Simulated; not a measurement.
# 2H-TaSe2 hexagonal flake, bare edges (126 atoms): a short ab initio trajectory, part 2 of 2

Aim: follow 2H-TaSe2 hexagonal flake, bare edges (126 atoms) for a short time with forces from DFT, then look at structure and electrons in the last frame.

Kohn-Sham DFT, PBE, PAW (set soft_2, large core), plane waves.

The cell: 84 Se and 42 Ta. The main run has no spin polarisation. No spin–orbit coupling is included.

So far. Step 2 (Dynamics started at 300 K): Over the second half of 208 fs the temperature averages 429 K with swings of 104 K r.m.s. The conserved energy stays within 0.060 meV/atom, peak to peak. From first frame to last Ta has the largest mean square displacement, 0.12 Å² at the end; the farthest move is 0.79 Å. The mean temperature of 429 K lies well off the 300 K of the input, so the thermostat hasn't yet brought the run to equilibrium. The run spans 0.21 ps, too short for its means to be equilibrium values.

## (4) Single point at the last frame

The last frame is solved once more, with the analyses that the dynamics left out.

Input file input.yaml:

```yaml
crystal:
  lattice:
    - [31.78343, 0.0, 0.0]
    - [0.0, 30.58, 0.0]
    - [0.0, 0.0, 13.34]
  atoms:
    - { symbol: Se, position: [0.28257, 0.21484, 0.62704] }
    - { symbol: Se, position: [0.28555, 0.22151, 0.35194] }
    - { symbol: Ta, position: [0.27033, 0.26675, 0.49508] }
    - { symbol: Se, position: [0.27563, 0.32943, 0.62196] }
    - { symbol: Se, position: [0.27855, 0.33076, 0.37161] }
    - { symbol: Ta, position: [0.16701, 0.439, 0.50176] }
    - { symbol: Se, position: [0.18151, 0.39103, 0.63667] }
    - { symbol: Se, position: [0.18315, 0.37496, 0.38946] }
    - { symbol: Ta, position: [0.24842, 0.39007, 0.49656] }
    - { symbol: Se, position: [0.28236, 0.44645, 0.62812] }
    - { symbol: Se, position: [0.28258, 0.44423, 0.36689] }
    - { symbol: Ta, position: [0.16896, 0.55983, 0.49069] }
    - { symbol: Se, position: [0.18331, 0.49682, 0.63174] }
    - { symbol: Se, position: [0.17907, 0.49555, 0.36894] }
    - { symbol: Ta, position: [0.24944, 0.49888, 0.49781] }
    - { symbol: Se, position: [0.28067, 0.55451, 0.62531] }
    - { symbol: Se, position: [0.28153, 0.5526, 0.36629] }
    - { symbol: Se, position: [0.18033, 0.60743, 0.62661] }
    - { symbol: Se, position: [0.17978, 0.61333, 0.36241] }
    - { symbol: Ta, position: [0.24672, 0.60886, 0.4936] }
    - { symbol: Se, position: [0.27171, 0.66916, 0.62629] }
    - { symbol: Se, position: [0.27143, 0.67011, 0.37339] }
    - { symbol: Ta, position: [0.26837, 0.73321, 0.50232] }
    - { symbol: Se, position: [0.28522, 0.78252, 0.6396] }
    - { symbol: Se, position: [0.2836, 0.77956, 0.36347] }
    - { symbol: Ta, position: [0.34377, 0.22173, 0.49467] }
    - { symbol: Se, position: [0.37335, 0.16781, 0.64572] }
    - { symbol: Se, position: [0.36641, 0.16252, 0.36612] }
    - { symbol: Ta, position: [0.41756, 0.17557, 0.50069] }
    - { symbol: Se, position: [0.47238, 0.21299, 0.6189] }
    - { symbol: Se, position: [0.47047, 0.20947, 0.37483] }
    - { symbol: Ta, position: [0.34509, 0.32817, 0.50076] }
    [... 88 atom lines left out ...]
    - { symbol: Se, position: [0.75439, 0.61844, 0.62903] }
    - { symbol: Se, position: [0.75226, 0.61776, 0.36768] }
    - { symbol: Ta, position: [0.8088, 0.58864, 0.5052] }
    - { symbol: Ta, position: [0.7155, 0.76288, 0.53062] }
    - { symbol: Se, position: [0.74959, 0.72833, 0.66329] }
    - { symbol: Se, position: [0.75796, 0.73427, 0.39576] }
kpoints:
  mp_grid: { grid: [1, 1, 1] }
hamiltonian:
  xc: pbe
  pseudopotentials: { kind: paw, core: large }
scf:
  occupations: { method: gaussian, width: 0.025 }
output:
  forces: true
  populations: true
  dos:
    method: { smearing: { sigma: 0.1 } }
    de: 0.1
    projected: { site_lists: { Se: [Se], Ta: [Ta] } }
  eigenvalues: true
  write_density: true
  write_potential: true
  volumetric_format: npy
  elf: true
```

Launch:

```bash
$ dft run input.yaml --threads 32 --pin off --max-ram 143360MiB --backend cuda --events-out ev --progress --plain --runs-dir out
```

Numbers of over 12 decimals in the logs are rounded to 6 here.

Log:

```text
[...]
GPU FFT provider: cuFFT
GPU libraries: cuBLAS 13.8.1, cuFFT 12.4.0, cuSOLVER 12.3.2
[...]
Crystal: 126 atoms, lattice volume = 12965.643 Å³
Basis set: ecut = 420 eV, 253473 PW (Γ), exchange–correlation on 432×432×180 points (8 copies of the dense FFT grid, shifted against one another)
Bands: 651, of which v1, the nominal top of the filled ones, is band 525 counted from 1 (524 counted from 0)
Symmetry: 1 space group operations
[...]
k-points: 1
[...]
GPU buffer pool allocated for 4199040 grid points (all kernels)
[...]
SCF iter   1: F=—  HF=-633820.725271 eV  |F-HF|=—  |Δ(HF+E_count)|=         —  Δρ=2.03e-2  dr2=8.97e1  ethr=3.10e-3  ⟨swp⟩=8.0  Hψ=3337  notcnv=0  defer=17
[...]
SCF iter  25: F=-633795.722514 eV  HF=-633795.722514 eV  |F-HF|=2.76e-8  |Δ(HF+E_count)|=   1.79e-8  Δρ=3.63e-7  dr2=6.80e-8  ethr=9.52e-12  ⟨swp⟩=26.0  Hψ=6606  notcnv=0
[...]
SCF 1 converged in 25 iterations: F = -633795.722514 eV  dr2 = 6.80e-8
[...]
WARN: The output density's exchange-correlation potential varies sharply where the density is thin. Do not read a vacuum level from v_tot or v_xc, or from such a field of the output density. On a cell that repeats whose density bears no net charge and no dipole along the vacuum's axis use v_es (v_loc + v_h of the components); [...]
SCF converged after 25 iterations
Free energy (F): -633795.722514 eV
[...]
Internal energy: -633795.691585 eV  (E = F + TS)
E sigma→0 (E₀):  -633795.707049 eV
Entropy (-TS):   -0.030930 eV (-0.245 meV/atom)
Fermi energy:    -2.099090 eV
[...]
--- Forces (eV/Å), atoms counted from 1 ---
[... 126 lines of forces left out ...]
  max |Σ_I F_I| component: 7.84e-5 eV/Å
--- Band table (eV) ---
[... left out ...]
--- Löwdin populations: 126 sites ---
  site symbol       q [e]
[... 126 lines, one an atom, left out ...]
  spilling = 0.007904 (of n_electrons = 1050.000000)
```

It took 8.2 s on 1 × NVIDIA GB200 with 32 threads of Arm Neoverse V2, shared host; peak memory 3.6 GiB; 30 s of CPU time.

That memory is the host's; the program planned up to 22.6 GiB on the GPU.

The program notes that the exchange-correlation potential is rough where the density is thin.

The run gave:

```yaml
free_energy: -633795.7225 eV
free_energy_per_atom: -5030.1248 eV/atom
scf_cycles: 25
r_m_s_force_component: 0.4743 eV/Å
longest_force: 1.903 eV/Å
fermi_energy: -2.099 eV
levels_partly_filled_by_over_2_per_cent: 3
spilling_of_the_projection: 0.007904
```

Neighbours are counted within 3.27 Å (Se-Ta), the cutoffs taken from the dynamics.

Length of the force by element and coordination:

```csv
element,coordination,atoms,mean length of the force (eV/Å),spread,least,most
Se,all,84,0.700,0.304,0.124,1.60
Se,2,24,0.825,0.383,0.183,1.60
Se,3,60,0.649,0.249,0.124,1.29
Ta,all,42,0.851,0.371,0.174,1.90
Ta,4,12,0.958,0.335,0.546,1.54
Ta,6,30,0.808,0.376,0.174,1.90
```

Löwdin charges by element and coordination (they lack the spilled electrons, 0.066 e an atom on average):

```csv
element,coordination,atoms,mean charge (e),spread,least,most
Se,all,84,-0.230,0.0535,-0.321,-0.088
Se,2,24,-0.269,0.0189,-0.303,-0.227
Se,3,60,-0.214,0.0547,-0.321,-0.088
Ta,all,42,0.657,0.0499,0.566,0.735
Ta,4,12,0.703,0.0195,0.674,0.735
Ta,6,30,0.638,0.0463,0.566,0.720
```

Density of states as counts of states in windows of 0.5 eV (from the Fermi level), total and some projections:

```csv
from (eV),to (eV),total,Se p,Ta d
-10,-6,0.0,0.0,0.0
-6,-5.5,0.1,0.0,0.0
-5.5,-5,21.1,13.2,3.8
-5,-4.5,34.6,21.3,6.6
-4.5,-4,51.3,33.4,12.2
-4,-3.5,52.0,34.8,12.7
-3.5,-3,53.4,35.8,13.5
-3,-2.5,58.8,40.6,15.1
-2.5,-2,56.6,39.2,15.2
-2,-1.5,71.3,50.8,17.7
-1.5,-1,55.1,41.0,12.2
-1,-0.5,49.6,30.6,16.4
-0.5,0,40.9,23.1,16.1
0,0.5,19.7,6.4,12.4
0.5,1,11.4,2.9,7.1
1,1.5,31.1,6.9,21.6
1.5,2,38.5,8.2,27.3
```

Between -26 and -10 eV lie 168 more states.

The stored curve holds about 713 of the 1050 electrons; the rest, give or take the few that broadening carries across the Fermi level, lie in deeper levels below its range.

Not all projections were asked for or kept, so they needn't add up to the total.

The levels nearest the highest filled one (over half full), pooled over k-points and spins:

```csv
level less the highest filled one (eV),occupation
-0.117,2
-0.110,2
-0.0901,2
-0.0606,2
-0.0268,1.92
0,1.17
0.0059,0.909
0.104,0
0.128,0
0.179,0
0.226,0
0.240,0
```

Mean Löwdin charges: Se -0.23, Ta +0.66 e (they miss 0.79 % of the electrons, so they add up to more than the cell's charge). Just under the Fermi level the largest share is Se p (56 % of the projected weight), just over it Ta d (63 % of the projected weight).

A closer look about Ta117, which bears the longest force: 9 atoms, nearest first, numbered in the order of the input, with positions taken from that point.

```csv
atom,x,y,z,distance (Å),bonds,Löwdin charge (e),Fx,Fy,Fz (eV/Å)
Ta117,0.00,0.00,0.00,0.00,6,0.66,-1.64,-0.91,0.30
Se119,0.93,1.61,-1.84,2.62,2,-0.28,0.44,0.23,-0.31
Se112,1.02,-1.61,1.81,2.63,2,-0.30,0.21,-0.49,0.11
Se113,0.77,-1.67,-1.90,2.65,2,-0.26,0.63,-0.19,-0.79
Ta123,-0.19,2.66,0.03,2.66,4,0.70,0.34,1.41,0.26
Se118,0.83,1.60,2.00,2.69,2,-0.28,-0.01,0.55,-0.62
Se115,-2.09,-0.03,1.74,2.72,3,-0.09,0.25,0.02,-0.12
Se116,-2.15,-0.05,-1.73,2.76,3,-0.09,0.76,-0.19,-0.43
Ta111,-0.10,-2.80,0.00,2.80,4,0.73,-0.42,-0.46,0.68
```

The column of bonds counts only the pairs Se-Ta within 3.27 Å; other neighbours, such as metal atoms beside each other in a compound, aren't counted, and periodic images can show an atom twice.

## (5) Results

```yaml
mean_temperature_second_half: 429.3 K
temperature_swing_second_half: 103.8 K
slope_of_the_conserved_energy_against_time_by_least_squares: -0.2084 meV/atom/ps
free_energy_per_atom: -5030.1248 eV/atom
r_m_s_force_component: 0.4743 eV/Å
wall_time_of_the_2_dft_runs: 3.1 min
```

Over the second half of 208 fs the temperature averages 429 K with swings of 104 K r.m.s. The conserved energy stays within 0.060 meV/atom, peak to peak. The mean temperature of 429 K lies well off the 300 K of the input, so the thermostat hasn't yet brought the run to equilibrium. The run spans 0.21 ps, too short for its means to be equilibrium values. By these cutoffs 71 % of Se atoms have 3 and 71 % of Ta atoms have 6 bonded neighbours. 3 levels are partly filled, by over 2 % (at Γ alone): no clear gap opens at this level. Levels of broken or missing bonds inside a gap of the host would look the same.

[Logs are printed without paths, hosts, clocks, repeated set-up lines and the standing remarks that a program may print on its own settings, such as how far it seeks lower states.]

[Hosts, paths, dates, database ids (printed as entryN), source tags and the programs' standing remarks are cut or masked in the printed files.]
